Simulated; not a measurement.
# SrTe (001) on Nb(100): work function and capacitance, part 2 of 5

How does SrTe (001) on Nb(100) act as a gate dielectric or work-function layer?

Plane-wave DFT, PBEsol, built-in PAW.

So far, work function, upper face (eV): step 2 (the bare metal) 3.67.

**3. Film on the metal, relaxed, 12 atoms, units 1**

System of this step: 1 unit of SrTe (001) on Nb(100). The cell holds 12 atoms: 10 Nb, 1 Sr and 1 Te. Cell: a = 4.709 Å, b = 4.709 Å, c = 27.723 Å, α = 90.0°, β = 90.0°, γ = 90.0°. Regions: metal, 10 atoms (10 Nb); film, 2 atoms (1 Sr and 1 Te). Vacuum lies along c.

The structure is relaxed first, because levels and dipoles at a surface follow the positions of the outer atoms.

input.yaml reads:

```yaml
crystal:
  lattice:
    - [4.70933116, 0.0, 0.0]
    - [0.0, 4.70933116, 0.0]
    - [0.0, 0.0, 27.7233894266]
  atoms:
    - { symbol: Nb, position: [0.0, 0.0, 0.3246356303] }
    - { symbol: Nb, position: [0.5, 0.5, 0.3246356303] }
    - { symbol: Nb, position: [0.0, 0.5, 0.3837228267] }
    - { symbol: Nb, position: [0.5, 0.0, 0.3837228267] }
    - { symbol: Nb, position: [0.0, 0.0, 0.4428100231] }
    - { symbol: Nb, position: [0.5, 0.5, 0.4428100231] }
    - { symbol: Nb, position: [0.0, 0.5, 0.5018972196] }
    - { symbol: Nb, position: [0.5, 0.0, 0.5018972196] }
    - { symbol: Nb, position: [0.0, 0.0, 0.560984416] }
    - { symbol: Nb, position: [0.5, 0.5, 0.560984416] }
    - { symbol: Sr, position: [0.5, 0.5, 0.6753643697] }
    - { symbol: Te, position: [0.0, 0.0, 0.6753643697] }
kpoints:
  mp_grid: { grid: [8, 8, 1] }
hamiltonian:
  xc: pbesol
scf:
  occupations: { method: fermi_dirac, width: 0.1 }
  convergence: { dr2_threshold: 1.0e-09 }
efield:
  axis: 3
  dipole_correction: true
  ramp_position: 0.97
  ramp_width: 0.06
relax:
  f_tol: 0.01
  max_steps: 90
  constraints: [{ sites: [0, 1, 2, 3] }]
output:
  write_potential: true
  write_density: true
  volumetric_format: npy
```

Run with:

```bash
dft run input.yaml --threads 4 --pin off --max-ram 12288MiB --backend cpu --events-out ev --progress --plain --runs-dir out
```

Numbers of over 12 decimals in the logs are rounded to 6 here.

What it wrote:

```text
[...]
Crystal: 12 atoms, lattice volume = 614.844 Å³
Basis set: ecut = 420 eV, 11997 PW (Γ), exchange–correlation on 64×64×384 points (8 copies of the dense FFT grid, shifted against one another)
Bands: 94, of which v1, the nominal top of the filled ones, is band 78 counted from 1 (77 counted from 0)
Symmetry: 8 space group operations
[...]
k-points: 15 of 64
[...]
SCF iter   1: F=—  HF=-55343.950409 eV  |F-HF|=—  |Δ(HF+E_count)|=         —  Δρ=8.54e-3  dr2=7.62e0  ethr=1.77e-3  p=0.094 e·Å  D=2.77e-2 V/Å  ΔV_dip=-0.77 eV  dr2_dipole=2.28e-2  V_vac-E_F(+/−)=3.32/4.08 eV  ⟨swp⟩=11.2  Hψ=7262  notcnv=0
[...]
SCF iter  11: F=-55343.672711 eV  HF=-55343.672711 eV  |F-HF|=2.84e-10  |Δ(HF+E_count)|=   1.69e-9  Δρ=2.05e-7  dr2=5.58e-10  ethr=1.00e-12  p=0.110 e·Å  D=3.24e-2 V/Å  ΔV_dip=-0.90 eV  dr2_dipole=4.07e-12  V_vac-E_F(+/−)=2.87/3.77 eV  ⟨swp⟩=10.7  Hψ=9928  notcnv=0
SCF 1 converged in 11 iterations: F = -55343.672711 eV  dr2 = 5.58e-10
[...]
relax step   1: F+E_penalty+E_count = -55343.67271121 eV  Δ(F+E_penalty+E_count) = +0.000e0 eV  max|allowed force component| = 2.673e0 eV/Å  Δτ_max = 0.0000 Å  (11 SCF iters, accepted)
[...]
SCF iter  10: F=-55344.134216 eV  HF=-55344.134216 eV  |F-HF|=1.99e-9  |Δ(HF+E_count)|=   6.54e-9  Δρ=2.74e-7  dr2=6.11e-10  ethr=1.00e-12  p=0.127 e·Å  D=3.73e-2 V/Å  ΔV_dip=-1.03 eV  dr2_dipole=3.87e-14  V_vac-E_F(+/−)=2.74/3.77 eV  ⟨swp⟩=10.9  Hψ=10045  notcnv=0
SCF 2 converged in 10 iterations: F = -55344.134216 eV  dr2 = 6.11e-10
relax step   2: F+E_penalty+E_count = -55344.13421608 eV  Δ(F+E_penalty+E_count) = -4.615e-1 eV  max|allowed force component| = 9.566e-1 eV/Å  Δτ_max = 0.1949 Å  (10 SCF iters, accepted)
[...]
SCF iter  11: F=-55344.284811 eV  HF=-55344.284811 eV  |F-HF|=2.18e-10  |Δ(HF+E_count)|=  5.60e-10  Δρ=7.10e-8  dr2=1.09e-10  ethr=1.00e-12  p=0.130 e·Å  D=3.83e-2 V/Å  ΔV_dip=-1.06 eV  dr2_dipole=1.23e-11  V_vac-E_F(+/−)=2.71/3.77 eV  ⟨swp⟩=8.8  Hψ=7835  notcnv=0
SCF 3 converged in 11 iterations: F = -55344.284811 eV  dr2 = 1.09e-10
relax step   3: F+E_penalty+E_count = -55344.28481108 eV  Δ(F+E_penalty+E_count) = -1.506e-1 eV  max|allowed force component| = 2.927e-1 eV/Å  Δτ_max = 0.1944 Å  (11 SCF iters, accepted)
[...]
relax step   4: F+E_penalty+E_count = -55344.34670327 eV  Δ(F+E_penalty+E_count) = -6.189e-2 eV  max|allowed force component| = 2.033e-1 eV/Å  Δτ_max = 0.1943 Å  (10 SCF iters, accepted)
[...]
relax step   5: F+E_penalty+E_count = -55344.35821677 eV  Δ(F+E_penalty+E_count) = -1.151e-2 eV  max|allowed force component| = 3.786e-2 eV/Å  Δτ_max = 0.1120 Å  (9 SCF iters, accepted)
[...]
relax step   6: F+E_penalty+E_count = -55344.35855575 eV  Δ(F+E_penalty+E_count) = -3.390e-4 eV  max|allowed force component| = 1.484e-2 eV/Å  Δτ_max = 0.0108 Å  (8 SCF iters, accepted)
SCF iter   1: F=—  HF=-55344.357745 eV  |F-HF|=—  |Δ(HF+E_count)|=         —  Δρ=1.35e-4  dr2=1.15e-3  ethr=3.69e-6  p=0.111 e·Å  D=3.28e-2 V/Å  ΔV_dip=-0.91 eV  dr2_dipole=2.35e-4  V_vac-E_F(+/−)=2.86/3.77 eV  ⟨swp⟩=1.7  Hψ=1774  notcnv=0
[...]
SCF iter   7: F=-55344.358583 eV  HF=-55344.358583 eV  |F-HF|=3.64e-10  |Δ(HF+E_count)|=   4.42e-9  Δρ=1.05e-7  dr2=1.35e-10  ethr=1.00e-12  p=0.111 e·Å  D=3.28e-2 V/Å  ΔV_dip=-0.91 eV  dr2_dipole=4.35e-11  V_vac-E_F(+/−)=2.86/3.77 eV  ⟨swp⟩=10.1  Hψ=9279  notcnv=0
SCF 7 converged in 7 iterations: F = -55344.358583 eV  dr2 = 1.35e-10
relax step   7: F+E_penalty+E_count = -55344.35858295 eV  Δ(F+E_penalty+E_count) = -2.720e-5 eV  max|allowed force component| = 2.312e-3 eV/Å  Δτ_max = 0.0018 Å  (7 SCF iters, accepted)
NSCF: frozen V_eff on 15 k-points
[...]
SCF converged after 7 iterations
Free energy (F): -55344.358583 eV
[...]
Internal energy: -55343.948377 eV  (E = F + TS)
E sigma→0 (E₀):  -55344.153480 eV
Entropy (-TS):   -0.410206 eV (-34.184 meV/atom)
Fermi energy:    4.332839 eV
Dipole field:    D = 0.032805 V/Å  (p = 0.111465 e·Å, saw-weighted, corrected)
Work function:   Φ+ = 2.8559 eV   Φ− = 3.7653 eV
[...]
--- Forces (eV/Å), atoms counted from 1 ---
  atom   1  Nb     0.00000000    -0.00000000     1.63458310
  atom   2  Nb     0.00000000     0.00000000     1.76389741
  atom   3  Nb    -0.00000000     0.00000000    -1.69984658
  atom   4  Nb    -0.00000000     0.00000000    -1.69984658
  atom   5  Nb    -0.00000000    -0.00000000    -0.00012512
  atom   6  Nb    -0.00000000    -0.00000000    -0.00020157
  atom   7  Nb     0.00000000     0.00000000     0.00132737
  atom   8  Nb    -0.00000000     0.00000000     0.00132737
  atom   9  Nb    -0.00000000     0.00000000    -0.00142678
  atom  10  Nb    -0.00000000     0.00000000    -0.00231230
  atom  11  Sr     0.00000000    -0.00000000     0.00145053
  atom  12  Te     0.00000000     0.00000000     0.00117349
  max |Σ_I F_I| component: 3.46e-7 eV/Å
--- Band table (eV; the first three rows and the last of 15) ---
  k-point 0: bands = [... 74 lower, 4.2828, 4.3981, 4.4942, 4.5750, 4.5750, 4.7520, 4.7520, 4.9879, ... 12 higher]
  k-point 1: bands = [... 74 lower, 4.1415, 4.2248, 4.4453, 4.5201, 4.5657, 4.6401, 4.6931, 4.9627, ... 12 higher]
  k-point 2: bands = [... 74 lower, 3.7427, 3.8146, 4.0423, 4.2136, 4.5837, 4.6173, 4.7104, 4.7406, ... 12 higher]
  k-point 14: bands = [... 74 lower, 3.9245, 3.9245, 3.9292, 3.9826, 4.5477, 4.6828, 4.6828, 5.0717, ... 12 higher]
--- Relaxed structure (7 steps of the walk, 7 accepted, 0 SCFs on fresh bases) ---
  F+E_penalty+E_count = -55344.35858295 eV   max|allowed force component| = 2.312e-3 eV/Å
  atoms:
    - { symbol: Nb, position: [0.0, 0.0, 0.324636] }
    - { symbol: Nb, position: [0.5, 0.5, 0.324636] }
    - { symbol: Nb, position: [0.0, 0.5, 0.383723] }
    - { symbol: Nb, position: [0.5, 0.0, 0.383723] }
    - { symbol: Nb, position: [-3.1276151732205622e-18, 0.0, 0.440076] }
    - { symbol: Nb, position: [0.5, 0.5, 0.440142] }
    - { symbol: Nb, position: [-1.2404893131155434e-18, 0.5, 0.500813] }
    - { symbol: Nb, position: [0.5, 0.0, 0.500813] }
    - { symbol: Nb, position: [-4.029554579110212e-18, 0.0, 0.557461] }
    - { symbol: Nb, position: [0.5, 0.5, 0.544285] }
    - { symbol: Sr, position: [0.5, 0.5, 0.658307] }
    - { symbol: Te, position: [-1.466775601245367e-17, 0.0, 0.662540] }
```

Wall time 3 min (4 threads of Arm Neoverse V1, shared host); peak memory 1.7 GiB.

Relaxation path:

| step | energy less that of the first step (eV) | largest force component (eV/Å) |
| --- | --- | --- |
| 1 | 0.0000 | 2.6734 |
| 2 | -0.4615 | 0.9566 |
| 3 | -0.6121 | 0.2927 |
| 4 | -0.6740 | 0.2033 |
| 5 | -0.6855 | 0.0379 |
| 6 | -0.6858 | 0.0148 |
| 7 | -0.6859 | 0.0023 |

Forces are held to the 8 operations that the run works with; a distortion that breaks them can't arise in this run.

The atoms that moved most (Å):

| atom | dx | dy | dz | length |
| --- | --- | --- | --- | --- |
| Sr11 | 0.000 | 0.000 | -0.473 | 0.473 |
| Nb10 | 0.000 | 0.000 | -0.463 | 0.463 |
| Te12 | 0.000 | 0.000 | -0.356 | 0.356 |
| Nb9 | 0.000 | 0.000 | -0.098 | 0.098 |
| Nb5 | 0.000 | 0.000 | -0.076 | 0.076 |
| Nb6 | 0.000 | 0.000 | -0.074 | 0.074 |
| Nb8 | 0.000 | 0.000 | -0.030 | 0.030 |
| Nb7 | 0.000 | 0.000 | -0.030 | 0.030 |

This step gave:

* energy at zero smearing: -55344.1535 eV
* work function, upper face: 2.856 eV
* work function, lower face: 3.765 eV
* dipole along the normal: 0.1115 e·Å
* step between the vacuum levels: -0.9094 eV

Running mean over 1.638 and then 3.33 Å of the planar mean; the ramp of the sawtooth is left out. Electron's electrostatic potential energy less the Fermi level against z:

| z (Å) | electron's electrostatic potential energy less the Fermi level (eV) |
| --- | --- |
| 4 | 3.76 |
| 5 | 3.71 |
| 6 | 3.28 |
| 7 | 0.862 |
| 8 | -3.37 |
| 9 | -7.54 |
| 10 | -10.5 |
| 11 | -11.1 |
| 12 | -11.0 |
| 13 | -11.4 |
| 14 | -11.4 |
| 15 | -9.40 |
| 16 | -6.49 |
| 17 | -4.86 |
| 18 | -3.83 |
| 19 | -2.95 |
| 20 | -0.346 |
| 21 | 2.12 |
| 22 | 2.78 |
| 23 | 2.85 |
| 24 | 2.86 |

The relaxation took 7 steps and lowered the energy by 0.69 eV; the largest force on the free atoms ends at 0.0023 eV/Å.

The work function is now 2.86 eV, -0.82 eV from the bare metal.

**4. Atoms held, 12 atoms, units 1, field 0.1 V/Å**

A sawtooth potential applies the field, turning back in the middle of the vacuum. With the dipole correction the typed value is the field outside the slab. The induced dipole is small, so the SCF threshold is tight.

input.yaml reads:

```yaml
crystal:
  lattice:
    - [4.70933116, 0.0, 0.0]
    - [0.0, 4.70933116, 0.0]
    - [0.0, 0.0, 27.7233894266]
  atoms:
    - { symbol: Nb, position: [0.0, 0.0, 0.3246356303] }
    - { symbol: Nb, position: [0.5, 0.5, 0.3246356303] }
    - { symbol: Nb, position: [0.0, 0.5, 0.3837228267] }
    - { symbol: Nb, position: [0.5, 0.0, 0.3837228267] }
    - { symbol: Nb, position: [0.0, 0.0, 0.440075523] }
    - { symbol: Nb, position: [0.5, 0.5, 0.4401423124] }
    - { symbol: Nb, position: [0.0, 0.5, 0.5008126494] }
    - { symbol: Nb, position: [0.5, 0.0, 0.5008126494] }
    - { symbol: Nb, position: [0.0, 0.0, 0.5574613428] }
    - { symbol: Nb, position: [0.5, 0.5, 0.5442849331] }
    - { symbol: Sr, position: [0.5, 0.5, 0.6583074266] }
    - { symbol: Te, position: [0.0, 0.0, 0.6625402281] }
kpoints:
  mp_grid: { grid: [8, 8, 1] }
hamiltonian:
  xc: pbesol
scf:
  occupations: { method: fermi_dirac, width: 0.1 }
  convergence: { dr2_threshold: 1.0e-10 }
efield:
  axis: 3
  dipole_correction: true
  ramp_position: 0.97
  ramp_width: 0.06
  amplitude: 0.1
output:
  write_potential: true
  write_density: true
  volumetric_format: npy
```

What it wrote:

```text
[...]
Crystal: 12 atoms, lattice volume = 614.844 Å³
Basis set: ecut = 420 eV, 11997 PW (Γ)
Bands: 94, of which v1, the nominal top of the filled ones, is band 78 counted from 1 (77 counted from 0)
Symmetry: 8 space group operations
[...]
k-points: 15 of 64
[...]
SCF iter   1: F=—  HF=-55357.099095 eV  |F-HF|=—  |Δ(HF+E_count)|=         —  Δρ=5.49e-2  dr2=1.38e2  ethr=3.10e-3  p=0.155 e·Å  D=4.55e-2 V/Å  ΔV_dip=-1.26 eV  dr2_dipole=3.34e0  V_vac-E_F(+/−)=7.36/6.08 eV  ⟨swp⟩=10.6  Hψ=7422  notcnv=0
[...]
SCF iter  16: F=-55344.377871 eV  HF=-55344.377871 eV  |F-HF|=2.04e-10  |Δ(HF+E_count)|=  7.28e-12  Δρ=7.26e-8  dr2=5.65e-11  ethr=1.00e-12  p=0.274 e·Å  D=8.05e-2 V/Å  ΔV_dip=-2.23 eV  dr2_dipole=1.19e-13  V_vac-E_F(+/−)=3.50/3.18 eV  ⟨swp⟩=16.6  Hψ=6592  notcnv=0
SCF 1 converged in 16 iterations: F = -55344.377871 eV  dr2 = 5.65e-11
[...]
SCF converged after 16 iterations
Free energy (F): -55344.377871 eV
[...]
Internal energy: -55343.968303 eV  (E = F + TS)
E sigma→0 (E₀):  -55344.173087 eV
Entropy (-TS):   -0.409568 eV (-34.131 meV/atom)
Fermi energy:    4.299908 eV
Dipole field:    D = 0.080492 V/Å  (p = 0.273501 e·Å, saw-weighted, corrected)
Work function:   not extracted (applied field tilts the vacuum); planar V_es + V_field profile in the machine report
[...]
--- Band table (eV; the first three rows and the last of 15) ---
  k-point 0: bands = [... 74 lower, 4.2505, 4.3645, 4.4526, 4.5424, 4.5424, 4.7191, 4.7191, 4.9553, ... 12 higher]
  k-point 1: bands = [... 74 lower, 4.1069, 4.1888, 4.4126, 4.4773, 4.5399, 4.6077, 4.6600, 4.9299, ... 12 higher]
  k-point 2: bands = [... 74 lower, 3.7098, 3.7810, 4.0095, 4.1761, 4.5516, 4.5854, 4.6776, 4.7079, ... 12 higher]
  k-point 14: bands = [... 74 lower, 3.8945, 3.8945, 3.8964, 3.9499, 4.5158, 4.6520, 4.6520, 5.0388, ... 12 higher]
```

Wall time 66 s (4 threads); peak memory 1.9 GiB; 4.4 min of CPU time.

The column dr2 measures how far the density is from self-consistency, as an energy; F and HF (Harris–Foulkes) agree once it is small.

Numbers from this step:

```yaml
energy_at_zero_smearing: -55344.1731 eV
dipole_along_the_normal: 0.2735 e·Å
```

The dipole is 0.274 e·Å.

**5. Atoms held, 12 atoms, units 1, field -0.1 V/Å**

Edit input.yaml of step 4 so:

```diff
@@ -30,3 +30,3 @@
   ramp_width: 0.06
-  amplitude: 0.1
+  amplitude: -0.1
 output:
```

What it wrote:

```text
[...]
Crystal: 12 atoms, lattice volume = 614.844 Å³
Basis set: ecut = 420 eV, 11997 PW (Γ)
Bands: 94, of which v1, the nominal top of the filled ones, is band 78 counted from 1 (77 counted from 0)
Symmetry: 8 space group operations
[...]
k-points: 15 of 64
[...]
SCF iter   1: F=—  HF=-55357.156230 eV  |F-HF|=—  |Δ(HF+E_count)|=         —  Δρ=5.49e-2  dr2=1.38e2  ethr=3.10e-3  p=-0.155 e·Å  D=-4.55e-2 V/Å  ΔV_dip=1.26 eV  dr2_dipole=3.12e0  V_vac-E_F(+/−)=6.05/7.34 eV  ⟨swp⟩=10.7  Hψ=7362  notcnv=0
[...]
SCF iter  16: F=-55344.355575 eV  HF=-55344.355575 eV  |F-HF|=3.78e-10  |Δ(HF+E_count)|=  5.38e-10  Δρ=2.77e-8  dr2=1.31e-11  ethr=1.00e-12  p=-0.051 e·Å  D=-1.49e-2 V/Å  ΔV_dip=0.41 eV  dr2_dipole=3.45e-12  V_vac-E_F(+/−)=2.16/4.31 eV  ⟨swp⟩=16.5  Hψ=5688  notcnv=0
SCF 1 converged in 16 iterations: F = -55344.355575 eV  dr2 = 1.31e-11
[...]
SCF converged after 16 iterations
Free energy (F): -55344.355575 eV
[...]
Internal energy: -55343.944740 eV  (E = F + TS)
E sigma→0 (E₀):  -55344.150157 eV
Entropy (-TS):   -0.410835 eV (-34.236 meV/atom)
Fermi energy:    4.362251 eV
Dipole field:    D = -0.014884 V/Å  (p = -0.050573 e·Å, saw-weighted, corrected)
Work function:   not extracted (applied field tilts the vacuum); planar V_es + V_field profile in the machine report
[...]
--- Band table (eV; the first three rows and the last of 15) ---
  k-point 0: bands = [... 74 lower, 4.3117, 4.4187, 4.5407, 4.6042, 4.6042, 4.7814, 4.7814, 5.0169, ... 12 higher]
  k-point 1: bands = [... 74 lower, 4.1722, 4.2571, 4.4746, 4.5522, 4.5951, 4.6690, 4.7226, 4.9922, ... 12 higher]
  k-point 2: bands = [... 74 lower, 3.7722, 3.8446, 4.0717, 4.2476, 4.6124, 4.6452, 4.7398, 4.7700, ... 12 higher]
  k-point 14: bands = [... 74 lower, 3.9513, 3.9513, 3.9588, 4.0119, 4.5761, 4.7104, 4.7104, 5.1009, ... 12 higher]
```

Elapsed: 67 s, on 4 threads; peak memory 1.9 GiB.

This step gave:

```
energy at zero smearing : -55344.1502 eV
dipole along the normal : -0.05057 e·Å
```

The dipole is -0.0506 e·Å.

(Continued in part 3 of 5.)

[Logs are printed without paths, hosts, clocks, repeated set-up lines and the standing remarks that a program may print on its own settings, such as how far it seeks lower states.]

[Hosts, paths, dates, database ids (printed as entryN), source tags and the programs' standing remarks are cut or masked in the printed files.]

[Maps of the electrostatic potential energy from the program leave out the sawtooth potential of an applied field or a dipole correction, so their vacuum need not be flat; planar profiles and work functions include it.]
